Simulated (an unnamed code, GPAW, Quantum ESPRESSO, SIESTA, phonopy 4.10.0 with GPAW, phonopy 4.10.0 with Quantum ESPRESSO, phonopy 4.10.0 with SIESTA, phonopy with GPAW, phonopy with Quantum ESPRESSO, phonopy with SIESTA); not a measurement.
## Be3Al (Pm-3m): zone-centre modes from displaced atoms

Is this structure of Be3Al (Pm-3m) stable at the zone centre, and do the programs agree?

Calculated with Quantum ESPRESSO 7.5; DFT PBE, plane waves, GBRV ultrasoft pseudopotentials (first level).

Most raw output is cut from this account.

The structure was built from a prototype and need not be the compound's stable phase.

## (1) Set-up

Symmetry: Pm-3m, No. 221, cubic system. The conventional cell has a = 3.388 Å, b = 3.388 Å, c = 3.388 Å, α = 90.00°, β = 90.00°, γ = 90.00°. Nearest to Al lie 12 Be at 2.40 Å. Nearest to Be lie 4 Al at 2.40 Å and 8 Be at 2.40 Å. Farther neighbours are not listed.

Structure file:

```cif
data_structure
_symmetry_space_group_name_H-M 'Pm-3m'
_symmetry_Int_Tables_number 221
_cell_length_a 3.3877
_cell_length_b 3.3877
_cell_length_c 3.3877
_cell_angle_alpha 90.000
_cell_angle_beta 90.000
_cell_angle_gamma 90.000
_cell_volume 38.88
loop_
_atom_site_label
_atom_site_type_symbol
_atom_site_symmetry_multiplicity
_atom_site_Wyckoff_symbol
_atom_site_fract_x
_atom_site_fract_y
_atom_site_fract_z
_atom_site_occupancy
Al1 Al 1 a 0.00000 0.00000 0.00000 1
Be1 Be 3 c 0.00000 0.50000 0.50000 1
```

## (2) A probe with smearing

A cheap run with smearing and empty bands tells whether the crystal has a gap, which sets the smearing width and the k meshes later on.

This step: DFT PBE, scalar-relativistic, plane waves, PAW; PAW set soft_1 (unnamed code).

input.yaml

```yaml
crystal:
  lattice:
    - [3.3877297, 0.0, 0.0]
    - [0.0, 3.3877297, 0.0]
    - [0.0, 0.0, 3.3877297]
  atoms:
    - { symbol: Al, position: [0.0, 0.0, 0.0] }
    - { symbol: Be, position: [0.0, 0.5, 0.5] }
    - { symbol: Be, position: [0.5, 0.0, 0.5] }
    - { symbol: Be, position: [0.5, 0.5, 0.0] }
kpoints:
  mp_grid: { grid: [6, 6, 6] }
hamiltonian:
  xc: pbe
  pseudopotentials: { kind: paw, paw: { folder: soft_1 } }
scf:
  occupations: { method: gaussian, width: 0.1 }
output:
  forces: true
  stress: true
  eigenvalues: true
```

Launch:

```
$ dft run input.yaml --threads 4 --pin off --max-ram 9216MiB --backend cpu --events-out ev --progress --plain --runs-dir out
```

Wall time 0.24 s (4 threads of Arm Neoverse V2, shared host); peak memory 0.25 GiB.

Numbers from this step:

```
pressure          : 9.631 GPa
volume per atom   : 9.720 Å³
gap on the k-mesh : 0 eV
```

No gap opens on this mesh, so smearing is kept; the start stands at 9.6 GPa.

## (3) Relaxing the cell, Quantum ESPRESSO PBE

A level has its own equilibrium cell, which is sought here; levels that aren't relaxed below take the first one's cell. Plane waves with GBRV ultrasoft potentials: the basis doesn't move with the atoms and converges with the cutoff.

This step: DFT PBE, plane waves, GBRV ultrasoft pseudopotentials (Quantum ESPRESSO 7.5).

relax.py

```python
import os
import numpy as np
from ase.io import read, write
from ase.calculators.espresso import Espresso, EspressoProfile
from ase.constraints import FixSymmetry
from ase.optimize import BFGS
from ase.filters import FrechetCellFilter

def calculator(label):
    return Espresso(profile=EspressoProfile(command='mpirun -n 4 pw.x -nk 4', pseudo_dir=os.path.abspath('pseudo')), directory=label,
                    pseudopotentials={'Al': 'Al.upf', 'Be': 'Be.upf'}, kpts=(12, 12, 12),
                    input_data=dict(ecutwfc=61.0, ecutrho=366.0, occupations='smearing', smearing='fd', degauss=0.00735, conv_thr=1e-10,
                                    mixing_beta=0.7, electron_maxstep=200, tprnfor=True, tstress=True, disk_io='none'))

atoms = read('POSCAR')
atoms.set_constraint(FixSymmetry(atoms, symprec=1e-3))
atoms.calc = calculator('relax')
opt = BFGS(FrechetCellFilter(atoms), trajectory='relax.traj')
if not opt.run(fmax=0.002, steps=80):
    raise RuntimeError('relaxation not converged')
print('cell', atoms.cell.cellpar().round(4), 'volume per atom', round(atoms.get_volume() / len(atoms), 4))
```

POSCAR

```
Al Be
 1.0000000000000000
     3.3877297000000000    0.0000000000000000    0.0000000000000000
     0.0000000000000000    3.3877297000000000    0.0000000000000000
     0.0000000000000000    0.0000000000000000    3.3877297000000000
 Al  Be 
   1   3
Direct
  0.0000000000000000  0.0000000000000000  0.0000000000000000
  0.0000000000000000  0.5000000000000000  0.5000000000000000
  0.5000000000000000  0.0000000000000000  0.5000000000000000
  0.5000000000000000  0.5000000000000000  0.0000000000000000
```

Launch:

```
$ python relax.py
```

Relaxation path:

| step | energy less that of the first step (eV) | volume (Å³) |
| --- | --- | --- |
| 1 | 0.0000 | 38.88 |
| 2 | -0.0140 | 39.12 |
| 3 | -0.0938 | 42.03 |
| 4 | -0.0940 | 42.20 |

| conventional cell, symmetrised | before | after | change |
| --- | --- | --- | --- |
| a (Å) | 3.388 | 3.482 | +2.8 % |
| b (Å) | 3.388 | 3.482 | +2.8 % |
| c (Å) | 3.388 | 3.482 | +2.8 % |
| volume (Å³/atom) | 9.72 | 10.55 | +8.5 % |

Final coordinates:

```
CELL_PARAMETERS angstrom
3.48156 0.00000 0.00000
0.00000 3.48156 0.00000
0.00000 0.00000 3.48156
ATOMIC_POSITIONS crystal
Al 0.00000 0.00000 0.00000
Be 0.00000 0.50000 0.50000
Be 0.50000 0.00000 0.50000
Be 0.50000 0.50000 0.00000
```

Numbers from this step:

```
volume per atom : 10.55 Å³
```

The cutoff is raised for this step, since the stress converges more slowly than the forces and a low one would shrink the cell.

## (4) Forces on displaced atoms, Quantum ESPRESSO PBE (own cell)

At the zone centre all cells move alike, so single atoms of the unit cell are moved, by 0.02 Å along the few directions that symmetry leaves unlike.

forces.py

```python
import os
import numpy as np
from ase.io import read, write
from ase.calculators.espresso import Espresso, EspressoProfile
from glob import glob

def calculator(label):
    return Espresso(profile=EspressoProfile(command='mpirun -n 4 pw.x -nk 4', pseudo_dir=os.path.abspath('pseudo')), directory=label,
                    pseudopotentials={'Al': 'Al.upf', 'Be': 'Be.upf'}, kpts=(12, 12, 12),
                    input_data=dict(ecutwfc=45.0, ecutrho=270.0, occupations='smearing', smearing='fd', degauss=0.00735, conv_thr=1e-10,
                                    mixing_beta=0.7, electron_maxstep=200, tprnfor=True, tstress=False, disk_io='none'))

forces = []
for name in sorted(glob('POSCAR-*')):
    atoms = read(name, format='vasp')
    atoms.calc = calculator(name.replace('POSCAR', 'disp'))
    forces.append(atoms.get_forces())
    print(name, 'energy', round(atoms.get_potential_energy(), 6), 'eV  largest force', round(float(abs(forces[-1]).max()), 5), 'eV/A', flush=True)
np.save('forces.npy', np.array(forces))
```

POSCAR

```
Al Be
 1.0000000000000000
     3.4815562000000000    0.0000000000000000    0.0000000000000000
     0.0000000000000000    3.4815562000000000    0.0000000000000000
     0.0000000000000000    0.0000000000000000    3.4815562000000000
 Al  Be 
   1   3
Direct
  0.0000000000000000  0.0000000000000000  0.0000000000000000
  0.0000000000000000  0.5000000000000000  0.5000000000000000
  0.5000000000000000  0.0000000000000000  0.5000000000000000
  0.5000000000000000  0.5000000000000000  0.0000000000000000
```

displace.py

```python
import phonopy
from phonopy.interface.calculator import read_crystal_structure, write_supercells_with_displacements

cell, info = read_crystal_structure('POSCAR', interface_mode='vasp')
ph = phonopy.Phonopy(cell, supercell_matrix=[1, 1, 1], primitive_matrix='P')
ph.generate_displacements(distance=0.02)
write_supercells_with_displacements('vasp', ph.supercell, ph.supercells_with_displacements)
ph.save('phonopy_disp.yaml')
print(len(ph.supercells_with_displacements), 'displaced supercells of', len(ph.supercell), 'atoms')
```

Launch:

```
$ python displace.py
$ python forces.py
```

The largest force components lie between 0.076 and 0.17 eV/Å. The forces are taken at 45 Ry, well under the cutoff of the relaxation, so they carry a larger basis error.

## (5) From forces to phonons, Quantum ESPRESSO PBE (own cell)

Forces over shifts give the constants, symmetry fills in the rest, and the drift of the forces is removed so that the acoustic modes vanish at Γ.

phonons.py

```python
import numpy as np
import phonopy

ph = phonopy.load('phonopy_disp.yaml', produce_fc=False, is_nac=False)
f = np.load('forces.npy')
ph.forces = f - f.mean(axis=1, keepdims=True)
ph.produce_force_constants()
ph.symmetrize_force_constants()
ph.run_qpoints([[0, 0, 0]])
print('THz', np.round(ph.qpoints.frequencies[0], 3))
ph.set_irreps([0, 0, 0], degeneracy_tolerance=0.05)
ph.show_irreps()
```

Launch:

```
$ python phonons.py
```

Worked out from the results:

```yaml
highest_optical_zone_centre_mode_no_lo_to_term: 450.3 cm⁻¹
lowest_optical_zone_centre_mode: 246.0 cm⁻¹
```

No LO-TO term; unit eigenvectors of the mass-weighted matrix. The modes at Γ (shares of kinetic energy by element, %):

| mode | frequency (cm⁻¹) | symmetry | Al % | Be % |
| --- | --- | --- | --- | --- |
| 1 | 0.0 | T1u | 50 | 50 |
| 2 | 0.0 | T1u | 50 | 50 |
| 3 | 0.0 | T1u | 50 | 50 |
| 4 | 246.0 | T1u | 9 | 91 |
| 5 | 246.0 | T1u | 9 | 91 |
| 6 | 246.0 | T1u | 9 | 91 |
| 7 | 445.7 | T2u | 0 | 100 |
| 8 | 445.7 | T2u | 0 | 100 |
| 9 | 445.7 | T2u | 0 | 100 |
| 10 | 450.3 | T1u | 41 | 59 |
| 11 | 450.3 | T1u | 41 | 59 |
| 12 | 450.3 | T1u | 41 | 59 |

Displacements in mode 5 (246.0 cm⁻¹), the largest set to 1:
```
Al1  0.08  0.01 -0.19
Be2 -0.43  0.01 -0.21
Be3  0.09 -0.05 -0.21
Be4  0.09  0.01  1.00
```

Displacements in mode 12 (450.3 cm⁻¹), the largest set to 1:
```
Al1  0.68  0.02 -0.07
Be2 -0.03 -0.03  0.10
Be3 -1.00  0.00  0.10
Be4 -1.00 -0.03  0.00
```

The lowest optical mode at Γ lies at 246 cm⁻¹.

## (6) Forces on displaced atoms, GPAW PBE

Plane waves don't move with the atoms and converge with the cutoff; the PAW setups add fixed atomic parts.

This step: DFT PBE, scalar-relativistic, plane waves, GPAW PAW setups (GPAW 26.7.0).

forces.py

```python
import os
import numpy as np
from ase.io import read, write
from gpaw import GPAW, PW, FermiDirac
from glob import glob
from ase.parallel import parprint, world

def calculator(label):
    return GPAW(mode=PW(650), xc='PBE', kpts={'size': (12, 12, 12), 'gamma': True}, occupations=FermiDirac(0.1),
                convergence={'forces': 1e-4, 'density': 1e-7}, maxiter=200, txt=label + '.txt')

forces = []
for name in sorted(glob('POSCAR-*')):
    atoms = read(name, format='vasp')
    atoms.calc = calculator(name.replace('POSCAR', 'disp'))
    forces.append(atoms.get_forces())
    parprint(name, 'energy', round(atoms.get_potential_energy(), 6), 'eV  largest force', round(float(abs(forces[-1]).max()), 5), 'eV/A', flush=True)
if world.rank == 0:
    np.save('forces.npy', np.array(forces))
```

POSCAR is that of step 4.

displace.py is that of step 4.

Launch:

```
$ python displace.py
$ mpirun -n 4 gpaw python forces.py
```

Worked out from the results:

* net force left over, by displaced cell: 0, 0 eV/Å

The largest force components lie between 0.076 and 0.18 eV/Å.

## (7) From forces to phonons, GPAW PBE

phonons.py is that of step 5.

Launch:

```
$ python phonons.py
```

Numbers from this step:

```
highest optical zone-centre mode (no LO-TO term) : 454.0 cm⁻¹
lowest optical zone-centre mode                  : 243.1 cm⁻¹
```

No LO-TO term; unit eigenvectors of the mass-weighted matrix. Modes at Γ, with each element's share of the kinetic energy:

| mode | frequency (cm⁻¹) | symmetry | Al % | Be % |
| --- | --- | --- | --- | --- |
| 1 | 0.0 | T1u | 50 | 50 |
| 2 | 0.0 | T1u | 50 | 50 |
| 3 | 0.0 | T1u | 50 | 50 |
| 4 | 243.1 | T1u | 9 | 91 |
| 5 | 243.1 | T1u | 9 | 91 |
| 6 | 243.1 | T1u | 9 | 91 |
| 7 | 444.7 | T2u | 0 | 100 |
| 8 | 444.7 | T2u | 0 | 100 |
| 9 | 444.7 | T2u | 0 | 100 |
| 10 | 454.0 | T1u | 41 | 59 |
| 11 | 454.0 | T1u | 41 | 59 |
| 12 | 454.0 | T1u | 41 | 59 |

The highest optical mode goes from 450 cm⁻¹ in the first level to 454 cm⁻¹ in the same cell.

## (8) The two compared: Quantum ESPRESSO PBE GBRV ultrasoft 45 (own cell) and GPAW PBE 650

Both runs label their modes, so like is set beside like.

Worked out from the results:

```yaml
root_mean_square_difference: 2.77 cm⁻¹
largest_difference: 3.7 cm⁻¹
```

Optical modes, paired by symmetry label. Frequencies side by side, by row:

| q (reciprocal lattice) | mode | Quantum ESPRESSO PBE GBRV ultrasoft 45 (own cell) (cm⁻¹) | GPAW PBE 650 (cm⁻¹) |
| --- | --- | --- | --- |
| 0 0 0 | 4 | 246 | 243.1 |
| 0 0 0 | 5 | 246 | 243.1 |
| 0 0 0 | 6 | 246 | 243.1 |
| 0 0 0 | 7 | 445.7 | 444.7 |
| 0 0 0 | 8 | 445.7 | 444.7 |
| 0 0 0 | 9 | 445.7 | 444.7 |
| 0 0 0 | 10 | 450.3 | 454 |
| 0 0 0 | 11 | 450.3 | 454 |
| 0 0 0 | 12 | 450.3 | 454 |

The largest difference on the solved modes is 3.7 cm⁻¹, 0.82 % of the first level's highest frequency, on a mode that goes from 450 to 454 cm⁻¹.

## (9) Displaced cells, SIESTA PBE SZP

Strictly confined atomic orbitals (SZP) keep the basis small; forces then carry an error of the basis and a ripple from the real-space grid.

This step: DFT PBE, numerical atomic orbitals (SZP), PseudoDojo norm-conserving pseudopotentials converted to PSML (SIESTA 5.4.2).

forces.py

```python
import os
import numpy as np
from ase.io import read, write
from ase.units import Rydberg
from ase.calculators.siesta import Siesta
from ase.calculators.siesta.parameters import Species
from glob import glob

def calculator(label):
    return Siesta(label='siesta', directory=label, command='mpirun -n 4 siesta < PREFIX.fdf > PREFIX.out', xc='PBE', basis_set='SZP',
                  energy_shift=0.02 * Rydberg, mesh_cutoff=800 * Rydberg, spin='non-polarized', pseudo_path=os.path.abspath('pseudo'), symlink_pseudos=True,
                  species=[Species(symbol=e, basis_set='SZP', pseudopotential=e + '.psml') for e in ['Al', 'Be']],
                  fdf_arguments={'kgrid.MonkhorstPack': ['12 0 0 0.0', '0 12 0 0.0', '0 0 12 0.0'], 'SCF.DM.Tolerance': 1e-6, 'MaxSCFIterations': 200, 'SCF.MustConverge': True,
                                 'ElectronicTemperature': '0.1 eV', 'SCF.Mixer.Weight': 0.2, 'SCF.Mixer.History': 8, 'Diag.ParallelOverK': True, 'PAO.Polarization.NonPerturbative': True,
                                 'Grid.CellSampling': ['0.5 0.5 0.0', '0.5 0.0 0.5', '0.0 0.5 0.5']})

forces = []
for name in sorted(glob('POSCAR-*')):
    atoms = read(name, format='vasp')
    atoms.calc = calculator(name.replace('POSCAR', 'disp'))
    forces.append(atoms.get_forces())
    print(name, 'energy', round(atoms.get_potential_energy(), 6), 'eV  largest force', round(float(abs(forces[-1]).max()), 5), 'eV/A', flush=True)
np.save('forces.npy', np.array(forces))
```

POSCAR is that of step 6.

displace.py is that of step 6.

Launch:

```
$ python displace.py
$ python forces.py
```

Numbers from this step:

```
net force left over, by displaced cell : 1.00e-5, 4.00e-5 eV/Å
```

The largest force components lie between 0.087 and 0.19 eV/Å.

## (10) From forces to phonons, SIESTA PBE SZP

phonons.py is that of step 7.

Launch:

```
$ python phonons.py
```

Numbers from this step:

* highest optical zone-centre mode (no LO-TO term): 496.2 cm⁻¹
* lowest optical zone-centre mode: 261.4 cm⁻¹

No LO-TO term; unit eigenvectors of the mass-weighted matrix. Modes at Γ, with each element's share of the kinetic energy:

| mode | frequency (cm⁻¹) | symmetry | Al % | Be % |
| --- | --- | --- | --- | --- |
| 1 | 0.0 | T1u | 50 | 50 |
| 2 | 0.0 | T1u | 50 | 50 |
| 3 | 0.0 | T1u | 50 | 50 |
| 4 | 261.4 | T1u | 15 | 85 |
| 5 | 261.4 | T1u | 15 | 85 |
| 6 | 261.4 | T1u | 15 | 85 |
| 7 | 460.2 | T2u | 0 | 100 |
| 8 | 460.2 | T2u | 0 | 100 |
| 9 | 460.2 | T2u | 0 | 100 |
| 10 | 496.2 | T1u | 35 | 65 |
| 11 | 496.2 | T1u | 35 | 65 |
| 12 | 496.2 | T1u | 35 | 65 |

The highest optical mode goes from 450 cm⁻¹ in the first level to 496 cm⁻¹ in the same cell.

## (11) The two compared: Quantum ESPRESSO PBE GBRV ultrasoft 45 (own cell) and SIESTA PBE SZP

Worked out from the results:

- root-mean-square difference: 29.18 cm⁻¹
- largest difference: 45.88 cm⁻¹

Optical modes, paired by symmetry label. Frequencies side by side, by row:

| q (reciprocal lattice) | mode | Quantum ESPRESSO PBE GBRV ultrasoft 45 (own cell) (cm⁻¹) | SIESTA PBE SZP (cm⁻¹) |
| --- | --- | --- | --- |
| 0 0 0 | 4 | 246 | 261.4 |
| 0 0 0 | 5 | 246 | 261.4 |
| 0 0 0 | 6 | 246 | 261.4 |
| 0 0 0 | 7 | 445.7 | 460.2 |
| 0 0 0 | 8 | 445.7 | 460.2 |
| 0 0 0 | 9 | 445.7 | 460.2 |
| 0 0 0 | 10 | 450.3 | 496.2 |
| 0 0 0 | 11 | 450.3 | 496.2 |
| 0 0 0 | 12 | 450.3 | 496.2 |

The largest difference on the solved modes is 45.9 cm⁻¹, 10 % of the first level's highest frequency, on a mode that goes from 450 to 496 cm⁻¹.

## (12) The ladder

Results are set side by side.

Optical modes at the zone centre, no LO-TO term. Levels:

| level | volume (Å³/atom) | highest (cm⁻¹) | median (cm⁻¹) | lowest optical (cm⁻¹) | imaginary modes |
| --- | --- | --- | --- | --- | --- |
| Quantum ESPRESSO PBE GBRV ultrasoft 45 (own cell) | 10.55 | 450.3 | 445.7 | 246 | 0 |
| GPAW PBE 650 | 10.55 | 454 | 444.7 | 243.1 | 0 |
| SIESTA PBE SZP | 10.55 | 496.2 | 460.2 | 261.4 | 0 |

The highest mode spans 450.3 to 496.2 cm⁻¹ over the rows.

## (13) Results

| Quantity | Value |
| --- | --- |
| space group after relaxation | Pm-3m |
| highest and lowest optical mode, Quantum ESPRESSO PBE GBRV ultrasoft 45 (own cell) | 450 and 246 cm⁻¹ |
| highest and lowest optical mode, GPAW PBE 650 | 454 and 243 cm⁻¹ |
| highest and lowest optical mode, SIESTA PBE SZP | 496 and 261 cm⁻¹ |
| highest optical zone-centre mode (no LO-TO term) (first level) | 450.3 cm⁻¹ |

In words: With Quantum ESPRESSO PBE the optical modes of Be3Al at the zone centre run from 246 to 450 cm⁻¹, so it is stable at Γ. In the first level's cell, GPAW PBE 650 misses Quantum ESPRESSO PBE GBRV ultrasoft 45 by 0.62 %, and SIESTA PBE SZP, the farthest, misses it by 6.5 % of its highest frequency (root mean square). GPAW PBE 650 and SIESTA PBE SZP stand 6.2 % apart by the same measure. No row of the table has an imaginary mode at the zone centre; other wavevectors were not solved. These are harmonic frequencies at zero temperature: anharmonic shifts and linewidths and thermal expansion are left out. In a metal the frequencies hang on the k mesh and the smearing, most of all near Kohn anomalies. The runs are without spin polarisation, although the cell has an odd electron count or an open d or f shell, so a magnetic state was not tested. The structure is a hypothetical one, built on a prototype. The electrons are smeared by 0.1 eV in the forces, which acts like an electron temperature; in a metal or semimetal, modes can move by several per cent with it and with the k mesh.

[Host names and launcher messages were left out of these logs when they were recorded.]

[Logs are printed without paths, hosts, clocks, repeated set-up lines and the standing remarks that a program may print on its own settings, such as how far it seeks lower states.]

[Hosts, paths, dates, database ids (printed as entryN), source tags and the programs' standing remarks are cut or masked in the printed files.]
